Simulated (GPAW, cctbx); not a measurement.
# Bonding in AgS3Br as X-rays see it

Question: by how much does bonding change the X-ray structure factors of AgS3Br, how firmly does DFT give the change, and what does a routine refinement make of it?

The start was made by putting kin elements into a known structure type; the compound need not exist, or be stable, in this form. All numbers below are calculated.

## 1. Find the equilibrium geometry

The density hangs on the geometry, so cell and atoms are relaxed first, with the symmetry held. The cutoff is set higher than for the density because stress converges slowly with plane waves.

Settings: GPAW 26.7.0, PBE, 570 eV, 3×3×3 k-points, Fermi–Dirac width 0.05 eV, BFGS to 0.03 eV/Å.

```text
cell
1.0
     0.000000000    0.000000000    4.415000000
     3.165500000   -3.509500000    0.000000000
     3.165500000    3.509500000    0.000000000
Ag Br S
1 1 3
Direct
0.000000000 0.000000000 0.000000000
0.500000000 0.500000000 0.500000000
0.000000000 0.500000000 0.000000000
0.000000000 0.000000000 0.500000000
0.500000000 0.000000000 0.000000000
```

```console
$ OMP_NUM_THREADS=1 mpirun -n 4 gpaw python run.py > gpaw.log
```

```text
BFGS:    0      -11.287009        2.390072
BFGS:    1      -11.407078        2.152064
BFGS:    2      -11.786855        1.218748
BFGS:    3      -11.961396        0.467709
...
BFGS:   29      -14.981733        0.157523
BFGS:   30      -14.984388        0.080530
BFGS:   31      -14.984965        0.016519
cell  6.7945 5.0914 5.0914  126.42 90.00 90.00
volume 141.737 A^3, largest force 0.000 eV/A, largest stress 0.09 GPa
```

The cell moved far, while the k-mesh and basis were chosen for the start, so the final shape may be somewhat biased.

After 31 steps the volume has changed by +44.5 % and the energy by -3.698 eV; the largest stress left is 0.09 GPa. It took 2.7 min on 4 cores of Intel(R) Xeon(R) Platinum 8488C (Sapphire Rapids) (shared host), peak memory 1.4 GiB.

Relaxed structure: Cmmm (no. 65), a = 4.5899 Å, b = 9.0897 Å, c = 6.7945 Å, α = 90.00°, β = 90.00°, γ = 90.00°.

```
atom  mult.    x    y    z
 Ag1      2    0    0    0
 Br1      2  1/2    0  1/2
  S1      4  3/4  1/4    0
  S2      2    0    0  1/2
```

## 2. Density and charge transfer

X-rays see the whole electron density, so the PAW density is rebuilt with its core regions. Subtracting spherical free atoms from the same code cancels the cores and leaves the deformation density Δρ, the part due to bonding.

Settings: PBE, 450 eV, 5×5×3 k-points (along the axes of the calculation cell), Fermi–Dirac width 0.05 eV; primitive cell of 5 atoms.

```console
$ OMP_NUM_THREADS=1 mpirun -n 4 gpaw python run.py > gpaw.log
```

```text
|iter:   1|       0s |  -15.107752 | -0.13 |       |
|iter:   2|       0s |  -14.876483 | -1.82 | -1.27 |
|iter:   3|       1s |  -14.398610 | -1.76 | -1.33 |
...
|iter:   8|       4s |  -14.357025c| -5.63 | -3.02 |
|iter:   9|       5s |  -14.357116c| -6.41 | -3.44 |
|iter:  10|       5s |  -14.357118c| -7.41c| -4.13c|
```

```text
gpts.py:43: UserWarning: Initial realspace grid (24,25,35) inconsistent with symmetries.
gpts.py:43: UserWarning: Initial realspace grid (24,25,35) inconsistent with symmetries.
gpts.py:43: UserWarning: Initial realspace grid (24,25,35) inconsistent with symmetries.
gpts.py:43: UserWarning: Initial realspace grid (24,25,35) inconsistent with symmetries.
gpts.py:70: UserWarning: Using symmetrized grid: (25,25,35).
gpts.py:70: UserWarning: Using symmetrized grid: (25,25,35).
gpts.py:70: UserWarning: Using symmetrized grid: (25,25,35).
gpts.py:70: UserWarning: Using symmetrized grid: (25,25,35).
grid (50, 50, 70)  electrons 130.000  moved by bonding 0.759 e
deformation density beyond 0.5 A of the nuclei: max 0.101, min -0.171 e/A^3
atom        x       y       z   Voronoi charge  moment
Ag1    0.0000  0.0000  0.0000      0.262       0.00
Br2    0.5000  0.0000  0.5000      0.087       0.00
S 3    0.0000  0.5000  0.0000     -0.106       0.00
S 4    0.5000  0.5000  0.0000     -0.106       0.00
S 5    0.0000  0.0000  0.5000     -0.138       0.00
mean inner potential of superposed free atoms 10.539 V
total magnetic moment 0.000 muB
```

Deformation density in a plane through the shortest contact of the Br atom at the origin, in 0.01 e/Å³ (clipped at ±99); x from -1.6 to 3.9 Å, y from 2.4 down to -2.4 Å:

```text
 -1  -1  -1  -1   0   0  -1  -1  -1  -1  -1  -1  -1  -1  -1  -1
 -1  -1   0   0   0   0   0  -1  -1  -1   0   0   0  -1  -1   0
  0   0   0   0   0   0   0   0   0   0   1   1   1   0   0   0
  1   0   0   0   1   1   0   0   0   1   3   3   2   0   0   0
  0   0  -1   0   5   4  -1  -1   0   0   6   7   1   0   0  -2
 -6   0  -4  -8   .  -1  -9  -2  -1  -8   0   .  -8  -2   0  -8
-13   1  -7  -9   .   . -14  -3  -1 -16   .   . -15  -5   0 -14
 -6   0  -4  -8   .  -1  -9  -2  -1  -8   0   .  -8  -2   0  -8
  0   0  -1   0   5   4  -1  -1   0   0   6   7   1   0   0  -2
  1   0   0   0   1   1   0   0   0   1   3   3   2   0   0   0
  0   0   0   0   0   0   0   0   0   0   1   1   1   0   0   0
 -1  -1   0   0   0   0   0  -1  -1  -1   0   0   0  -1  -1   0
 -1  -1  -1  -1   0   0  -1  -1  -1  -1  -1  -1  -1  -1  -1  -1
```

Atoms in or within 0.15 Å of the plane: Br (0.0, 0.0), S (2.3, 0.0) Å. Dots mark points within about 0.45 Å of a nucleus; large values next to them are atomic features.

S gains most (-0.12 e) and Ag loses most (+0.26 e), in averages over each element's sites, which isn't the order of electronegativity: valence and coordination count too, and Voronoi cells cut space at the midplane whatever the atoms' sizes. Such charges fall far short of formal ones, since overlapping free atoms already put density on their neighbours. Along the shortest contact from the Br atom at the map's origin, Br–S at 2.29 Å, Δρ is +0.01 e/Å³ at the midpoint: little piles up between the atoms. At the midpoints of other shortest contacts it is +0.03 (S–S, 2.29 Å) and +0.04 (Ag–S, 2.55 Å) e/Å³. Point values carry grid noise of about 0.01 e/Å³. The run needed 10 iterations, 11 s.

## 3. From the density to structure factors

The Fourier components of Δρ, added to those of the free atoms, give the static X-ray structure factors; the Mott–Bethe relation turns them into the Fourier components V of the potential that fast electrons feel.

```text
static structure factors of the conventional cell: F in electrons, V (Mott-Bethe) in volts
   h  k  l      d  |F| table  |F| free   |F| DFT   change   |V| free  |V| DFT  change %
   0  0  1  6.7945    53.271    53.294    53.158   -0.136     2.020    2.122      5.0
   0  2  0  4.5449   123.146   123.108   122.536   -0.572     2.970    3.161      6.4
   1  1  0  4.0972    49.621    49.584    49.645    0.061     1.742    1.725     -1.0
   0  2  1  3.7776    56.406    56.526    56.953    0.427     3.571    3.472     -2.8
   1  1  1  3.5086   118.469   118.379   117.988   -0.392     2.711    2.789      2.9
   0  0  2  3.3973   219.140   219.135   218.903   -0.232     7.626    7.669      0.6
   0  2  2  2.7211   112.120   111.982   111.678   -0.304     2.397    2.433      1.5
   1  1  2  2.6152    43.790    43.643    43.563   -0.080     1.366    1.375      0.6
   1  3  0  2.5286    43.234    43.086    42.984   -0.103     1.335    1.346      0.8
   1  3  1  2.3698   107.858   107.708   107.574   -0.134     2.206    2.218      0.6
   2  0  0  2.2950   106.784   106.633   106.689    0.056     2.160    2.155     -0.2
   0  4  0  2.2724   191.235   191.249   190.675   -0.574     5.741    5.788      0.8
   0  0  3  2.2648    41.296    41.161    41.176    0.015     1.231    1.229     -0.1
   2  0  1  2.1743    42.374    42.663    43.592    0.929     2.243    2.171     -3.2
```

The largest X-ray change is +0.93 e on 201, 2.2 % of |F|. For electrons V goes as (Z − F)/g², so a change of F counts against Z − F, which is small at low angle and wherever the atoms' terms cancel: |V| of 020 moves by +6.4 % (2.97 to 3.16 V) against -0.5 % in |F|. The last three rows still change by up to 0.93 e; the table stops while the angles are still low. The tabulated Hartree–Fock atoms differ from the free DFT atoms by up to 0.29 e, so the choice of reference atom matters too.

## 4. The functional ladder

The same geometry is run with other functionals, to see whether the bonding signal is larger than the spread between approximations. Free atoms are LDA for LDA and PBE otherwise; meta-GGAs and hybrids keep PBE cores. Any other changed setting is in the row's label.

| run | ΔF 040 (e) | ΔF 020 (e) | ΔF 021 (e) | q(S) (e) | moved (e) | time |
| --- | --- | --- | --- | --- | --- | --- |
| PBE | -0.574 | -0.572 | +0.427 | -0.117 | 0.759 | 11 s |
| LDA | -0.605 | -0.540 | +0.308 | -0.106 | 0.681 | 11 s |
| r2SCAN | -0.589 | -0.592 | +0.393 | -0.122 | 0.825 | 29 s |

At the base's settings ΔF(040) spans -0.605 to -0.574 e, a spread of 5 % of the PBE value; over the three listed reflections the spread is at most 28 %, so the sign holds and the size hangs on the functional. Times are from shared hosts.

## 5. What a spherical-atom refinement makes of it

Routine crystallography fits spherical atoms. To see the bias, intensities are simulated from tabulated atoms plus the DFT change ΔF, so that bonding alone can misfit (4736 reflections of the full sphere, merged to the counts below, to 0.5 Å, 1 % proportional noise plus counting noise, assumed isotropic U as listed, Δρ smeared by the mean U) and refined with cctbx over different ranges.

```
                    range  data      R1  GooF  U Ag1 (true 0.0064)  U Br1 (true 0.0072)  U S1 (true 0.0093)  U S2 (true 0.0093)  largest shift (Å)  Δρ max, min (e/Å³)
                 all data   705  0.0049  0.98               0.0064               0.0072              0.0093              0.0093             0.0000         0.20, -0.24
 low resolution, d > 0.84   166  0.0041  1.20               0.0063               0.0071              0.0092              0.0092             0.0000         0.13, -0.17
     high order, d < 0.75   480  0.0055  0.90               0.0064               0.0072              0.0093              0.0093             0.0000         0.20, -0.20
occupancies free, d > 0.7   276  0.0042  1.09               0.0064               0.0072              0.0093              0.0092             0.0000         0.18, -0.20
```

With all data GooF is 0.98, so at this noise the bonding hardly shows; the top residual peak, near noise level, lies 1.70 Å from Br and 2.66 Å from S. No U is off by more than 3 s.u. at low resolution. Symmetry fixes every coordinate, so the shifts are zero by construction. With Ag1 held at 1 and the scale free, the other occupancies refine to Br1 1.000(0.001), S1 1.000(0.002) and S2 0.997(0.003), within three s.u. of full.

## 6. Answer

Bonding moves 0.76 e in the primitive cell of AgS3Br and changes the structure factors of the conventional cell in the table above by at most 0.93 e (201, 2.2 %). The shortest bond, Br–S, has Δρ = +0.01 e/Å³ at its midpoint. At the base's settings ΔF(040) spans -0.605 to -0.574 e, a spread of 5 % of the PBE value; over the three listed reflections the spread is at most 28 %, so the sign holds and the size hangs on the functional. With all data GooF is 0.98, so at this noise the bonding hardly shows. Limits: static density, frozen cores, no spin–orbit coupling.

[Outputs are excerpts: Python notices, other lines and further rows are left out; steps that failed or that the build refused (PBEsol, TPSS) are not shown.]

[Logs are printed without paths, hosts, clocks, repeated set-up lines and the standing remarks that a program may print on its own settings, such as how far it seeks lower states.]
